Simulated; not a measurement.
# Spin valve Pt(100) / 2 Fe(100) / 4 Pt(100) / 2 Fe(100) / Pt(100) and its spacer series, part 2 of 3

Aim: conductance with parallel and antiparallel films against the spacer's thickness, first Pt(100) / 2 Fe(100) / 4 Pt(100) / 2 Fe(100) / Pt(100).

unnamed code; plane-wave DFT, PBE, PAW files, collinear spin; ballistic transport by layer matching (Landauer), zero bias; PAW set soft_1.

So far, junction conductance per cell (G₀): step 2 (parallel, 4-layer spacer) 0.562. Also lead conductance per cell (G₀): step 2 2.05.

In doubt: warnings of the run leave room for a lower electronic state (in some of the runs), so energies may not be the lowest and differences between runs may mislead.

### 3. Antiparallel, 4-layer spacer, alignment antiparallel

The second film's moments are reversed.

input.yaml

```yaml
crystal:
  lattice:
    - [2.7731313745, 0.0, 0.0]
    - [0.0, 2.7731313745, 0.0]
    - [0.0, 0.0, 29.6563479708]
  atoms:
    - { symbol: Pt, position: [0.0, 0.0, 0.0330603755] }
    - { symbol: Pt, position: [0.5, 0.5, 0.0991811265] }
    - { symbol: Pt, position: [0.0, 0.0, 0.1653018775] }
    - { symbol: Pt, position: [0.5, 0.5, 0.2314226285] }
    - { symbol: Fe, position: [0.0, 0.0, 0.2903018775], spin: 3.0 }
    - { symbol: Fe, position: [0.5, 0.5, 0.3419396245], spin: 3.0 }
    - { symbol: Pt, position: [0.0, 0.0, 0.4008188735] }
    - { symbol: Pt, position: [0.5, 0.5, 0.4669396245] }
    - { symbol: Pt, position: [0.0, 0.0, 0.5330603755] }
    - { symbol: Pt, position: [0.5, 0.5, 0.5991811265] }
    - { symbol: Fe, position: [0.0, 0.0, 0.6580603755], spin: -3.0 }
    - { symbol: Fe, position: [0.5, 0.5, 0.7096981225], spin: -3.0 }
    - { symbol: Pt, position: [0.0, 0.0, 0.7685773715] }
    - { symbol: Pt, position: [0.5, 0.5, 0.8346981225] }
    - { symbol: Pt, position: [0.0, 0.0, 0.9008188735] }
    - { symbol: Pt, position: [0.5, 0.5, 0.9669396245] }
magnetization:
  spin_polarized: true
kpoints:
  mp_grid: { grid: [15, 15, 1] }
hamiltonian:
  xc: pbe
  pseudopotentials: { kind: paw, paw: { folder: soft_1 } }
scf:
  occupations: { method: fermi_dirac, width: 0.05 }
output:
  transmission:
    leads: [[0, 1]]
    kmesh: [22, 22]
    e_range: [-0.27, 0.27]
    de: 0.036
  write_potential: true
  write_density: true
  volumetric_format: npy
  elf: true
```

On the command line:

```bash
dft run input.yaml --threads 8 --pin off --max-ram 15360MiB --backend cpu --events-out ev --progress --plain --runs-dir out
```

Numbers of over 12 decimals in the logs are rounded to 6 here.

The log of the run:

```text
[...]
Crystal: 16 atoms, lattice volume = 228.065 Å³
Basis set: ecut = 420 eV, 4543 PW (Γ)
Bands: 176, of which v1, the nominal top of the filled ones, is band 140 counted from 1 (139 counted from 0)
Symmetry: 8 space group operations
[...]
k-points: 36 of 225
[...]
Starting moments: Σ|m| = 12 μB on 4 of 16 sites
Starting magnetic order: antiferromagnet; an inversion exchanges its spin sublattices: spin-degenerate at every k-point
[...]
SCF iter   1: F=—  HF=-168221.849569 eV  |F-HF|=—  |Δ(HF+E_count)|=         —  Δρ=6.37e-2 (↑6.37e-2 ↓6.37e-2)  dr2=3.17e2  dr2_m=1.52e0  M=-0.000 μB ∫|m|=9.445 μB  β_m=0.30  ethr=3.10e-3  ⟨swp⟩=4.6  Hψ=38816  notcnv=0  defer=696
[...]
SCF iter  20: F=-168219.040627 eV  HF=-168219.040627 eV  |F-HF|=8.73e-8  |Δ(HF+E_count)|=   3.64e-9  Δρ=2.07e-6 (↑1.37e-6 ↓2.07e-6)  dr2=8.69e-8  dr2_m=1.14e-9  M=0.000 μB ∫|m|=13.201 μB  ethr=2.34e-11  ⟨swp⟩=8.4  Hψ=46567  notcnv=0
SCF 1 converged in 20 iterations: F = -168219.040627 eV  dr2 = 8.69e-8
[...]
transmission: 804 of 7956 steps passed
transmission: 1596 of 7956 steps passed
[...]
transmission: 7956 of 7956 steps passed
SCF converged after 20 iterations
Magnetization: 0.0000 μB (140.0000 up, 140.0000 down)
Absolute magnetization: 13.2069 μB (∫|ρ↑−ρ↓|, with the PAW one-centre terms)
[...]
Per-site moments (μB) at R_I (Å): [(-0.00881244, 1.143917), (0.00754445, 1.143917), (0.055116, 1.143917), (0.307150, 1.083089), (2.803813, 1.026311), (2.801586, 1.026311), (0.321681, 1.083089), (0.049742, 1.143917), (-0.049747, 1.143917), (-0.321683, 1.083089), (-2.801546, 1.026311), (-2.803822, 1.026311), (-0.307148, 1.083089), (-0.055116, 1.143917), (-0.00754445, 1.143917), (0.00881264, 1.143917)]
Free energy (F): -168219.040627 eV
[...]
Internal energy: -168218.852416 eV  (E = F + TS)
E sigma→0 (E₀):  -168218.946521 eV
Entropy (-TS):   -0.188211 eV (-11.763 meV/atom)
Fermi energy:    22.334703 eV
[...]
--- Band table (eV; the first three rows and the last of 72) ---
  k-point 0 ↑: bands = [... 136 lower, 21.7071, 21.8749, 21.9754, 22.0458, 22.0458, 22.1313, 22.1455, 22.1455, ... 32 higher]
  k-point 1 ↑: bands = [... 136 lower, 21.6804, 21.7462, 21.7506, 21.8233, 22.0512, 22.0697, 22.0930, 22.2776, ... 32 higher]
  k-point 2 ↑: bands = [... 136 lower, 21.5883, 21.6765, 21.6773, 21.8935, 22.0232, 22.1661, 22.1697, 22.2622, ... 32 higher]
  k-point 35 ↓: bands = [... 136 lower, 22.8170, 22.8367, 23.2403, 23.5256, 23.5318, 23.9712, 23.9963, 24.0643, ... 32 higher]
--- Transmission ---
  basis      : 69 plane waves across, 51 finite elements along
  points     : 78, standing for a mesh of 22 x 22
[...]
filled         : 15.5 meV over the level at which it is neutral
    channels       : 1.969008e0 up, 1.969008e0 down
[...]
slowest decay  : 0.0264 /Å at (0.4545, 0.4091)
  junction   : crystal 0 to crystal 0, 0.70 to 28.39 Å
    transmission   : 3.598366e-1 up, 3.595992e-1 down
[...]
resistance     : 2.1896e-3 Ω µm² beyond half of each lead's own
```

Elapsed: 3.9 min, on 8 threads of Intel Xeon at 2.70GHz, shared host; peak memory 3.2 GiB; 24 min of CPU time.

Numbers from this step:

```yaml
free_energy: -168219.0406 eV
energy_at_zero_smearing: -168218.9465 eV
absolute_magnetization: 13.21 μB
step_of_the_lead_s_potential: 19.2 meV
ballistic_conductance_of_the_lead: 2.07e15 S/m²
estimated_errors_of_the_lead_s_conductance: 0, 7.5, 3.1 % (band edges, k-mesh, distance from neutral)
lead_conductance_per_cell: 2.055 G₀
conductance_of_the_junction: 3.74e14 S/m²
junction_conductance_per_cell: 0.3714 G₀
estimated_errors_of_the_junction_s_conductance: 0.3, 0.5, 8.7, 24.8, 1.2 % (energy step, band edges, k-mesh, leads' steps, distance from neutral)
area_resistance_that_the_stack_adds_contact_term_taken_off_spin_by_spin: 2.190 fΩ m²
```

Per spin. The transmission, zone mean by energy, zero at the Fermi level:

```
energy (eV)   T up  T down
     -0.270  0.458   0.458
     -0.234  0.445   0.446
     -0.198  0.464   0.464
     -0.162  0.426   0.427
     -0.126  0.404   0.404
     -0.090  0.378   0.379
     -0.054  0.402   0.406
     -0.018  0.364   0.366
      0.018  0.360   0.360
      0.054  0.366   0.367
      0.090  0.380   0.379
      0.126  0.374   0.375
      0.162  0.352   0.352
      0.198  0.329   0.329
      0.234  0.361   0.362
      0.270  0.359   0.359
```

Transmission over k1 and k2. At -0.0180 eV from the Fermi level (the log's summary may quote the solved energy on the other side of it), spin up.

Ten even steps from '_' (0.000) to '@' (0.998):
```
==--__..__________..::__::..__________..__--
____++__==--________==__==________--==__++__
__..__----==##@@@@++::..::++@@@@##==----__..
____==--==**@@@@%%++______++%%@@@@**==--==__
____--==**%%@@@@@@..........@@@@@@%%**==--__
______##@@@@@@@@**==------==**@@@@@@@@##____
______@@@@@@@@##====++--++====##@@@@@@@@____
______@@%%@@**==::..%%__%%..::==**@@%%@@____
==..__++++..====..__......__..====..++++__..
::::==::__..--++%%....++....%%++--..__::==::
______..__..----__..++::++..__----..__..____
::::==::__..--++%%....++....%%++--..__::==::
==..__++++..====..__......__..====..++++__..
______@@%%@@**==::..%%__%%..::==**@@%%@@____
______@@@@@@@@##====++--++====##@@@@@@@@____
______##@@@@@@@@**==------==**@@@@@@@@##____
____--==**%%@@@@@@..........@@@@@@%%**==--__
____==--==**@@@@%%++______++%%@@@@**==--==__
__..__----==##@@@@++::..::++@@@@##==----__..
____++__==--________==__==________--==__++__
==--__..__________..::__::..__________..__--
..==______________==::__::==______________==
```
Columns: k1 (b1) from -0.5 to 0.455; rows upwards: k2 (b2) from -0.5 to 0.455.

Transmission over k1 and k2. At -0.0180 eV from the Fermi level (the log's summary may quote the solved energy on the other side of it), spin down.

Ten even steps from '_' (0.000) to '@' (0.998):
```
==--__..__________..::__::..__________..__--
____++__==--________==__==________--==__++__
__..__----==##@@@@++::..::++@@@@##==----__..
____==--==**@@@@%%++______++%%@@@@**==--==__
____--==**%%@@@@@@..........@@@@@@%%**==--__
______##@@@@@@@@**==------==**@@@@@@@@##____
______@@@@@@@@##====++--++====##@@@@@@@@____
______@@%%@@**==::..%%__%%..::==**@@%%@@____
==..__++++..====..__......__..====..++++__..
::::==::__..--++%%....++....%%++--..__::==::
______..__..----__..++::++..__----..__..____
::::==::__..--++%%....++....%%++--..__::==::
==..__++++..====..__......__..====..++++__..
______@@%%@@**==::..%%__%%..::==**@@%%@@____
______@@@@@@@@##====++--++====##@@@@@@@@____
______##@@@@@@@@**==------==**@@@@@@@@##____
____--==**%%@@@@@@..........@@@@@@%%**==--__
____==--==**@@@@%%++______++%%@@@@**==--==__
__..__----==##@@@@++::..::++@@@@##==----__..
____++__==--________==__==________--==__++__
==--__..__________..::__::..__________..__--
..==______________==::__::==______________==
```
Columns: k1 (b1) from -0.5 to 0.455; rows upwards: k2 (b2) from -0.5 to 0.455.

Spin density in the ca plane at fractional y = 0.000, with atoms of Pt and Fe within 0.2 Å of it.

Ten even steps from '0' (0.0 e/Å³) to '9' (4.6 e/Å³), each cell a mean:
```
00000000000000000000001662000000000000000000
00000000000000000000000110000000000000000000
00000000000000000000000000000000000000000000
00000000000000000000000000000000000000000000
00000000000000000000000000000000000000000000
00000000000000000000000000000000000000000000
00000000000000000000001441000000000000000000
00000000000000000000002993000000000000000000
```
Columns run along c (16.0 Å, from fractional 0.00 to 0.54 of the cell), rows up along a (2.8 Å). Atoms in or near the plane, at fractional coordinates: Pt at (0.03, 0.00), Pt at (0.17, 0.00), Fe at (0.29, 0.00), Pt at (0.40, 0.00), Pt at (0.53, 0.00).

ELF of down spins in the ca plane at fractional y = 0.000, with atoms of Pt and Fe within 0.2 Å of it. It is the smooth field of the valence electrons, not physical close to the nuclei.

Values, 5 rows by 16 columns, each cell a mean:
```
0.47 0.51 0.21 0.20 0.48 0.50 0.22 0.17 0.52 0.28 0.35 0.48 0.50 0.21 0.20 0.50
0.29 0.32 0.24 0.24 0.29 0.31 0.26 0.30 0.15 0.42 0.38 0.33 0.30 0.25 0.25 0.30
0.25 0.26 0.26 0.26 0.26 0.27 0.28 0.34 0.25 0.59 0.35 0.33 0.27 0.27 0.26 0.26
0.35 0.39 0.23 0.23 0.36 0.37 0.24 0.26 0.20 0.32 0.38 0.38 0.37 0.23 0.23 0.37
0.51 0.55 0.21 0.19 0.52 0.54 0.21 0.13 0.66 0.30 0.32 0.51 0.54 0.21 0.20 0.53
```
Columns run along c (16.0 Å, from fractional 0.00 to 0.54 of the cell), rows up along a (2.8 Å). Atoms in or near the plane, at fractional coordinates: Pt at (0.03, 0.00), Pt at (0.17, 0.00), Fe at (0.29, 0.00), Pt at (0.40, 0.00), Pt at (0.53, 0.00).

ELF in the ca plane at fractional y = 0.000, with atoms of Pt and Fe within 0.2 Å of it. It is the smooth field of the valence electrons, not physical close to the nuclei.

Values, 5 rows by 16 columns, each cell a mean:
```
0.37 0.55 0.31 0.17 0.37 0.55 0.30 0.19 0.32 0.44 0.25 0.38 0.55 0.30 0.17 0.38
0.30 0.34 0.25 0.25 0.26 0.34 0.25 0.27 0.20 0.24 0.32 0.30 0.34 0.25 0.25 0.26
0.29 0.28 0.25 0.27 0.25 0.27 0.25 0.30 0.25 0.33 0.32 0.29 0.28 0.25 0.27 0.25
0.32 0.43 0.26 0.22 0.29 0.43 0.26 0.25 0.21 0.26 0.30 0.33 0.43 0.25 0.22 0.30
0.40 0.58 0.34 0.15 0.40 0.58 0.32 0.16 0.39 0.54 0.23 0.41 0.58 0.32 0.16 0.42
```
Columns run along c (16.0 Å, from fractional 0.36 to 0.90 of the cell), rows up along a (2.8 Å). Atoms in or near the plane, at fractional coordinates: Pt at (0.40, 0.00), Pt at (0.53, 0.00), Fe at (0.66, 0.00), Pt at (0.77, 0.00).

The conductance of the junction is 3.7e14 S/m², 34 % under the 5.7e14 S/m² of the last finished run.

### 4. Magnetoresistance, 4-layer spacer

This step: plane-wave DFT, PBE, PAW files, collinear spin; ballistic transport by layer matching (Landauer), zero bias; (parallel - antiparallel) / antiparallel conductance; PAW set soft_1.

Numbers from this step:

* parallel: 5.66e14
* antiparallel: 3.74e14
* magnetoresistance: 51.23 %

Parallel films pass 0.566 and antiparallel ones 0.374×10¹⁵ S/m², a magnetoresistance of 51 %: one spin passes both films easily only when they are parallel.

### 5. Coupling energy, 4-layer spacer

This step: plane-wave DFT, PBE, PAW files, collinear spin; ballistic transport by layer matching (Landauer), zero bias; (E parallel - E antiparallel) / 2A, printed in mJ/m^2; PAW set soft_1.

This step gave:

```
E parallel less E antiparallel : 0.008552 eV
coupling of the two films      : 8.908 mJ/m²
```

The antiparallel state lies lower, by 8.6 meV per cell.

### 6. Parallel, 5-layer spacer, spacer layers 5

The spacer grows to 5 layers, parallel moments first.

This step: plane-wave DFT, PBE, PAW files, collinear spin; ballistic transport by layer matching (Landauer), zero bias; PAW set soft_1.

System of this step: Pt(100) / 2 Fe(100) / 5 Pt(100) / 2 Fe(100) / Pt(100). The cell holds 18 atoms: 14 Pt and 4 Fe. Its edges and angles: a = 2.773 Å, b = 2.773 Å, c = 33.578 Å, α = 90.0°, β = 90.0°, γ = 90.0°. It derives from Pt and Fe. Regions: lead, 9 atoms (9 Pt); films, 9 atoms (4 Fe and 5 Pt). The structure is stacked along c, and the current runs across the ab planes.

input.yaml

```yaml
crystal:
  lattice:
    - [2.7731313745, 0.0, 0.0]
    - [0.0, 2.7731313745, 0.0]
    - [0.0, 0.0, 33.5781479708]
  atoms:
    - { symbol: Pt, position: [0.0, 0.0, 0.0291990494] }
    - { symbol: Pt, position: [0.5, 0.5, 0.0875971481] }
    - { symbol: Pt, position: [0.0, 0.0, 0.1459952468] }
    - { symbol: Pt, position: [0.5, 0.5, 0.2043933455] }
    - { symbol: Fe, position: [0.0, 0.0, 0.2563957221], spin: 3.0 }
    - { symbol: Fe, position: [0.5, 0.5, 0.3020023766], spin: 3.0 }
    - { symbol: Pt, position: [0.0, 0.0, 0.3540047532] }
    - { symbol: Pt, position: [0.5, 0.5, 0.4124028519] }
    - { symbol: Pt, position: [0.0, 0.0, 0.4708009506] }
    - { symbol: Pt, position: [0.5, 0.5, 0.5291990494] }
    - { symbol: Pt, position: [0.0, 0.0, 0.5875971481] }
    - { symbol: Fe, position: [0.5, 0.5, 0.6395995247], spin: 3.0 }
    - { symbol: Fe, position: [0.0, 0.0, 0.6852061792], spin: 3.0 }
    - { symbol: Pt, position: [0.5, 0.5, 0.7372085558] }
    - { symbol: Pt, position: [0.0, 0.0, 0.7956066545] }
    - { symbol: Pt, position: [0.5, 0.5, 0.8540047532] }
    - { symbol: Pt, position: [0.0, 0.0, 0.9124028519] }
    - { symbol: Pt, position: [0.5, 0.5, 0.9708009506] }
magnetization:
  spin_polarized: true
kpoints:
  mp_grid: { grid: [15, 15, 1] }
hamiltonian:
  xc: pbe
  pseudopotentials: { kind: paw, paw: { folder: soft_1 } }
scf:
  occupations: { method: fermi_dirac, width: 0.05 }
output:
  transmission:
    leads: [[0, 1]]
    kmesh: [22, 22]
    e_range: [-0.27, 0.27]
    de: 0.036
  write_potential: true
  write_density: true
  volumetric_format: npy
```

The log of the run:

```text
[...]
Crystal: 18 atoms, lattice volume = 258.225 Å³
Basis set: ecut = 420 eV, 5149 PW (Γ)
Bands: 197, of which v1, the nominal top of the filled ones, is band 158 counted from 1 (157 counted from 0)
Symmetry: 16 space group operations
[...]
k-points: 36 of 225
[...]
Starting moments: Σ|m| = 12 μB on 4 of 18 sites
[...]
points     : 78, standing for a mesh of 22 x 22
[...]
filled         : 19.2 meV over the level at which it is neutral
    channels       : 1.969008e0 up, 1.969008e0 down
[...]
slowest decay  : 0.0266 /Å at (0.4545, 0.4091)
  junction   : crystal 0 to crystal 0, -0.70 to 30.92 Å
    transmission   : 6.770080e-1 up, 3.688996e-1 down
[...]
resistance     : 1.3542e-3 Ω µm² beyond half of each lead's own
[key lines of the parts left out:]
SCF converged after 22 iterations
Magnetization: 12.4724 μB (164.2362 up, 151.7638 down)
Free energy (F): -193268.439935 eV
Fermi energy:    22.466211 eV
```

The job ended after 3.9 min (8 threads; peak memory 3.7 GiB; 22 min of CPU time).

Numbers from this step:

```yaml
free_energy: -193268.4399 eV
energy_at_zero_smearing: -193268.3300 eV
fermi_energy: 22.47 eV
magnetization: 12.47 μB
absolute_magnetization: 13.13 μB
step_of_the_lead_s_potential: 10.3 meV
ballistic_conductance_of_the_lead: 2.05e15 S/m²
estimated_errors_of_the_lead_s_conductance: 0, 7.6, 3.9 % (band edges, k-mesh, distance from neutral)
lead_conductance_per_cell: 2.039 G₀
conductance_of_the_junction: 5.27e14 S/m²
junction_conductance_per_cell: 0.5228 G₀
estimated_errors_of_the_junction_s_conductance: 0.4, 0.2, 9.6, 12.6, 0.4 % (energy step, band edges, k-mesh, leads' steps, distance from neutral)
area_resistance_that_the_stack_adds_contact_term_taken_off_spin_by_spin: 1.354 fΩ m²
```

Per spin. Table of transmission, zone mean by energy, zero at the Fermi level:

```
energy (eV)   T up  T down
     -0.270  0.803   0.436
     -0.234  0.766   0.329
     -0.198  0.741   0.347
     -0.162  0.714   0.370
     -0.126  0.702   0.325
     -0.090  0.716   0.362
     -0.054  0.701   0.363
     -0.018  0.670   0.337
      0.018  0.677   0.369
      0.054  0.702   0.387
      0.090  0.690   0.368
      0.126  0.730   0.388
      0.162  0.721   0.351
      0.198  0.654   0.349
      0.234  0.659   0.329
      0.270  0.654   0.360
```

The conductance of the junction is 5.3e14 S/m², 41 % over the 3.7e14 S/m² of the last finished run.

### 7. Antiparallel, 5-layer spacer, spacer layers 5, alignment antiparallel

The second film's moments are reversed.

input.yaml, as its differences from that of step 6:

```diff
@@ -17,4 +17,4 @@
     - { symbol: Pt, position: [0.0, 0.0, 0.5875971481] }
-    - { symbol: Fe, position: [0.5, 0.5, 0.6395995247], spin: 3.0 }
-    - { symbol: Fe, position: [0.0, 0.0, 0.6852061792], spin: 3.0 }
+    - { symbol: Fe, position: [0.5, 0.5, 0.6395995247], spin: -3.0 }
+    - { symbol: Fe, position: [0.0, 0.0, 0.6852061792], spin: -3.0 }
     - { symbol: Pt, position: [0.5, 0.5, 0.7372085558] }
```

The log of the run:

```text
[...]
Crystal: 18 atoms, lattice volume = 258.225 Å³
Basis set: ecut = 420 eV, 5149 PW (Γ)
Bands: 197, of which v1, the nominal top of the filled ones, is band 158 counted from 1 (157 counted from 0)
Symmetry: 8 space group operations
[...]
k-points: 36 of 225
[...]
Starting moments: Σ|m| = 12 μB on 4 of 18 sites
[...]
points     : 78, standing for a mesh of 22 x 22
[...]
filled         : 16.4 meV over the level at which it is neutral
    channels       : 1.969008e0 up, 1.969008e0 down
[...]
slowest decay  : 0.0268 /Å at (0.4545, 0.4091)
  junction   : crystal 0 to crystal 0, -0.70 to 30.92 Å
    transmission   : 4.012644e-1 up, 4.003583e-1 down
[...]
resistance     : 2.0917e-3 Ω µm² beyond half of each lead's own
[key lines of the parts left out:]
SCF converged after 23 iterations
Magnetization: 0.0000 μB (158.0000 up, 158.0000 down)
Free energy (F): -193268.432022 eV
Fermi energy:    22.463528 eV
```

Wall time 5.2 min (8 threads); peak memory 3.9 GiB; 31 min of CPU time.

This step gave:

| Item | Value |
| --- | --- |
| free energy | -193268.4320 eV |
| energy at zero smearing | -193268.3190 eV |
| Fermi energy | 22.46 eV |
| absolute magnetization | 13.23 μB |
| step of the lead's potential | 9.5 meV |
| ballistic conductance of the lead | 2.07e15 S/m² |
| estimated errors of the lead's conductance | 0, 7.5, 3.3 % (band edges, k-mesh, distance from neutral) |
| lead conductance per cell | 2.051 G₀ |
| conductance of the junction | 3.88e14 S/m² |
| junction conductance per cell | 0.3853 G₀ |
| estimated errors of the junction's conductance | 0.5, 0.3, 7.6, 12.1, 0.9 % (energy step, band edges, k-mesh, leads' steps, distance from neutral) |
| area resistance that the stack adds (contact term taken off, spin by spin) | 2.092 fΩ m² |

Per spin. Transmission, zone mean against energy, zero at the Fermi level:

```
energy (eV)   T up  T down
     -0.270  0.473   0.474
     -0.234  0.468   0.471
     -0.198  0.454   0.454
     -0.162  0.403   0.403
     -0.126  0.370   0.370
     -0.090  0.377   0.379
     -0.054  0.402   0.408
     -0.018  0.396   0.397
      0.018  0.401   0.400
      0.054  0.362   0.362
      0.090  0.368   0.368
      0.126  0.366   0.367
      0.162  0.350   0.350
      0.198  0.357   0.355
      0.234  0.373   0.373
      0.270  0.370   0.370
```

The conductance of the junction is 3.9e14 S/m², 26 % under the 5.3e14 S/m² of the last finished run.

### 8. Magnetoresistance, 5-layer spacer

This step: plane-wave DFT, PBE, PAW files, collinear spin; ballistic transport by layer matching (Landauer), zero bias; (parallel - antiparallel) / antiparallel conductance; PAW set soft_1.

This step gave:

```
parallel          : 5.27e14
antiparallel      : 3.88e14
magnetoresistance : 35.68 %
```

Parallel films pass 0.527 and antiparallel ones 0.388×10¹⁵ S/m², a magnetoresistance of 36 %: one spin passes both films easily only when they are parallel.

### 9. Coupling energy, 5-layer spacer

This step: plane-wave DFT, PBE, PAW files, collinear spin; ballistic transport by layer matching (Landauer), zero bias; (E parallel - E antiparallel) / 2A, printed in mJ/m^2; PAW set soft_1.

Numbers from this step:

| Item | Value |
| --- | --- |
| E parallel less E antiparallel | -0.01099 eV |
| coupling of the two films | -11.45 mJ/m² |

The parallel state lies lower, by 11 meV per cell.

(Part 2 of 3 ends here.)

[Logs are printed without paths, hosts, clocks, repeated set-up lines and the standing remarks that a program may print on its own settings, such as how far it seeks lower states.]

[Hosts, paths, dates, database ids (printed as entryN), source tags and the programs' standing remarks are cut or masked in the printed files.]
